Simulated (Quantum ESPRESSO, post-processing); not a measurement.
# CsI (caesium chloride type): gap and tunnelling decay against the lattice constant, part 4 of 4

How does squeezing or stretching CsI (caesium chloride type) change its quality as a tunnel barrier?

Quantum ESPRESSO 7.5; plane-wave DFT, PBE, GBRV ultrasoft pseudopotentials.

So far. Step 6 (Self-consistent run, a = 4.595 Å): The run needed 7 iterations to bring the estimated error under 1e-09 Ry.

The structure was built from a prototype and need not be the compound's stable phase.

## 10. SCF with pw.x, a = 4.871 Å

a4.scf.in

```
&control
  prefix = 'a4.scf'
  outdir = './out'
  pseudo_dir = './pseudo'
  calculation = 'scf'
  tprnfor = .true.
/
&system
  ibrav = 0
  nat = 2
  ntyp = 2
  ecutwfc = 40
  ecutrho = 200
  occupations = 'fixed'
  nbnd = 12
/
&electrons
  conv_thr = 1e-09
  mixing_beta = 0.6
  electron_maxstep = 120
/
ATOMIC_SPECIES
  Cs  132.9055  cs_pbe_v1.uspp.F.UPF
  I   126.9045  i_pbe_v1.uspp.F.UPF
CELL_PARAMETERS angstrom
  4.87100000000000 0.00000000000000 0.00000000000000
  0.00000000000000 4.87100000000000 0.00000000000000
  0.00000000000000 0.00000000000000 4.87100000000000
ATOMIC_POSITIONS crystal
  Cs  0.000000000000 0.000000000000 0.000000000000
  I   0.500000000000 0.500000000000 0.500000000000
K_POINTS automatic
  6 6 6 0 0 0
```

On the command line:

```sh
OMP_NUM_THREADS=1 mpirun -n 2 pw.x -nk 2 -in a4.scf.in > a4.scf.out
```

The program printed:

```text
[banner, memory and clock lines left out]
Program PWSCF v.7.5 starts
[...]
Message from routine setup:
[...]
number of electrons       =        16.00
     number of Kohn-Sham states=           12
     kinetic-energy cutoff     =      40.0000  Ry
     charge density cutoff     =     200.0000  Ry
[...]
number of k points=    20
[...]
Dense  grid:    37385 G-vectors     FFT dimensions: (  45,  45,  45)
[...]
Starting wfcs are   17 randomized atomic wfcs
[...]
estimated scf accuracy    <       0.04241620 Ry
[...]
estimated scf accuracy    <       0.00388611 Ry
[...]
estimated scf accuracy    <       0.00036667 Ry
[...]
estimated scf accuracy    <       0.00000874 Ry
[...]
estimated scf accuracy    <       0.00000035 Ry
[...]
estimated scf accuracy    <       0.00000002 Ry
[...]
highest occupied, lowest unoccupied level (ev):     1.7111    5.0594
!    total energy              =    -128.93968846 Ry
     estimated scf accuracy    <          2.6E-10 Ry
[...]
one-electron contribution =      -9.01421353 Ry
     hartree contribution      =       9.78529118 Ry
     xc contribution           =     -78.66242737 Ry
     ewald contribution        =     -51.04833874 Ry
     convergence has been achieved in   7 iterations
[...]
Total force =     0.000000     Total SCF correction =     0.000000
[...]
```

The job ended after 6.9 s (2 MPI ranks of Intel Xeon Platinum 8559C (Emerald Rapids), shared host; peak memory 0.25 GiB; 14 s of CPU time).

Numbers from this step:

| Item | Value |
| --- | --- |
| free energy | -1754.3138 eV |
| valence top, on the run's zero | 1.711 eV |
| conduction bottom, on the run's zero | 5.059 eV |
| gap by band count | 3.348 eV |

## 11. Complex band structure, a = 4.871 Å

a4.cbs.in

```
&inputcond
  outdir = './out'
  prefixl = 'a4.scf'
  band_file = 'a4.cbs'
  ikind = 0
  ewind = 4.0
  epsproj = 1e-05
  nz1 = 7
  energy0 = 5.5
  denergy = -0.22
/
3
  0.00000000 0.00000000 1.00000000
  0.50000000 0.00000000 1.00000000
  0.50000000 0.50000000 1.00000000
31
```

On the command line:

```sh
OMP_NUM_THREADS=1 mpirun -n 2 pwcond.x -in a4.cbs.in > a4.cbs.out
```

The program printed:

```text
[banner, memory and clock lines left out]
Program PWCOND v.7.5 starts
[citation notice left out]

[...]
./out/a4.scf.save/

     IMPORTANT: XC functional enforced from input :
     Exchange-correlation= PBE
                           (   1   4   3   4   0   0   0)
     Any further DFT definition will be discarded
     Please, verify this is what you really want

     Check: negative core charge=   -0.000002
     Reading collected, re-writing distributed wavefunctions

===== INPUT FILE containing the left lead =====

     GEOMETRY:

[...]
---  ie =         30  ik =          3
 Nchannels of the left tip =            3
 Right moving states:
   k1(2pi/a)   k2(2pi/a)   E-Ef (eV)
  -0.4078316  -0.0000000  -0.8800000
  -0.4079112  -0.0000000  -0.8800000
  -0.4520432  -0.0000000  -0.8800000
 Left moving states:
   k1(2pi/a)   k2(2pi/a)   E-Ef (eV)
   0.4078316  -0.0000000  -0.8800000
   0.4079112  -0.0000000  -0.8800000
   0.4520432  -0.0000000  -0.8800000

---  E-Ef =   -1.1000000  k =    0.5000000   0.5000000
---  ie =         31  ik =          3
 Nchannels of the left tip =            0
 Right moving states:
   k1(2pi/a)   k2(2pi/a)   E-Ef (eV)
 Left moving states:
   k1(2pi/a)   k2(2pi/a)   E-Ef (eV)

[...]
```

Run time: 2 min. Hardware: 2 MPI ranks; peak memory 0.18 GiB.

Numbers from this step:

- peak of the smallest κ at the zone centre: 0.274 Å⁻¹
- peak of the smallest κ at (1/2, 0): 0.426 Å⁻¹
- peak of the smallest κ at (1/2, 1/2): 0.33 Å⁻¹

K across = (0, 0) in the cell's reciprocal vectors; values within 0.0025 1/Å of each other count once, columns are sorted by size at each energy, a dash where no further value was kept. Table of Im kz of the slowest decaying states by energy, zero at the highest filled level of the SCF mesh:

```csv
energy (eV),decay 1 (Å⁻¹),decay 2 (Å⁻¹),decay 3 (Å⁻¹)
-1.10,0.673,0.795,1.16
-0.88,0.663,0.752,1.12
-0.44,0.601,0.642,1.04
-0.22,0.377,0.631,0.988
0.00,0.104,0.483,0.619
0.22,0.175,0.606,0.789
0.44,0.215,0.592,0.825
0.88,0.257,0.562,0.854
1.10,0.268,0.546,0.859
1.32,0.273,0.53,0.86
1.76,0.272,0.493,0.855
1.98,0.265,0.473,0.849
2.42,0.238,0.429,0.771
2.64,0.217,0.405,0.729
3.08,0.143,0.352,0.635
3.30,0.062,0.323,0.582
3.52,0.29,0.523,0.771
3.96,0.208,0.374,0.738
4.18,0.148,0.266,0.721
4.62,0.681,0.963,0.966
4.84,0.659,0.93,0.936
5.28,0.087,0.611,0.852
5.50,0.151,0.584,0.81
```

## 12. The series side by side

Energy, gap and decay by lattice constant:

```csv
a (Å),energy over the lowest (eV a cell),gap on the mesh (eV),slowest κ at mid-gap (1/Å),at k across,peak of κ at the zone centre (1/Å)
4.319,0.205,3.89,0.251,the zone centre,0.251
4.457,0.061,4.08,0.258,the zone centre,0.259
4.595,0.001,3.83,0.264,the zone centre,0.265
4.733,0.000,3.57,0.269,the zone centre,0.269
4.871,0.041,3.35,0.273,the zone centre,0.274
```

## 13. A check by hand

Through 10 Å of barrier T ∝ exp(−2κd) is exp(−20 × 0.251) = 0.0066 at a = 4.319 Å and exp(−20 × 0.273) = 0.0043 at 4.871 Å, interfaces aside.

## 14. What came out

```json
{
 "lattice constant of least energy": "4.664 Å",
 "at a = 4.319 Å: gap, slowest decay at mid-gap": "3.89 eV, 0.251 1/Å",
 "at a = 4.457 Å: gap, slowest decay at mid-gap": "4.08 eV, 0.258 1/Å",
 "at a = 4.595 Å: gap, slowest decay at mid-gap": "3.83 eV, 0.264 1/Å",
 "at a = 4.733 Å: gap, slowest decay at mid-gap": "3.57 eV, 0.269 1/Å",
 "at a = 4.871 Å: gap, slowest decay at mid-gap": "3.35 eV, 0.273 1/Å"
}
```

**Reading.** At a = 4.595 Å, the point nearest the energy minimum, the gap is 3.83 eV and the slowest state decays with κ = 0.264 1/Å at mid-gap (PBE, GBRV ultrasoft). A third-order Birch-Murnaghan fit puts the least energy at a = 4.664 Å. As the lattice grows from 4.32 to 4.87 Å the gap changes direction (3.89 to 3.35 eV) and the slowest decay at mid-gap rises (0.251 to 0.273 1/Å). Of the three points across the current, the slowest decay belongs to the zone centre throughout. In a two-band model κ at mid-gap is 0.5123 √(m* E_g/4) with m* in electron masses; the values here ask for m* of 0.25 to 0.34, while κ/E_g runs from 0.063 to 0.081 1/(Å eV). κ at mid-gap is interpolated between grid points. Where the gap is indirect this mass is a fitting number, not a band mass. The structure type is imposed. Only three points across the current were solved, and the gap is that of the SCF mesh. A semilocal gap is too small, and so are decay constants deep inside it. Spin-orbit coupling is left out; depending on the atoms that carry the levels of interest, it can split and shift them by tens to hundreds of meV.

[Logs are printed without paths, hosts, clocks, repeated set-up lines and the standing remarks that a program may print on its own settings, such as how far it seeks lower states.]

[Hosts, paths, dates, database ids (printed as entryN), source tags and the programs' standing remarks are cut or masked in the printed files.]

[Maps of the electrostatic potential energy from the unnamed code leave out the sawtooth potential of an applied field or a dipole correction, so their vacuum need not be flat; planar profiles and work functions include it.]
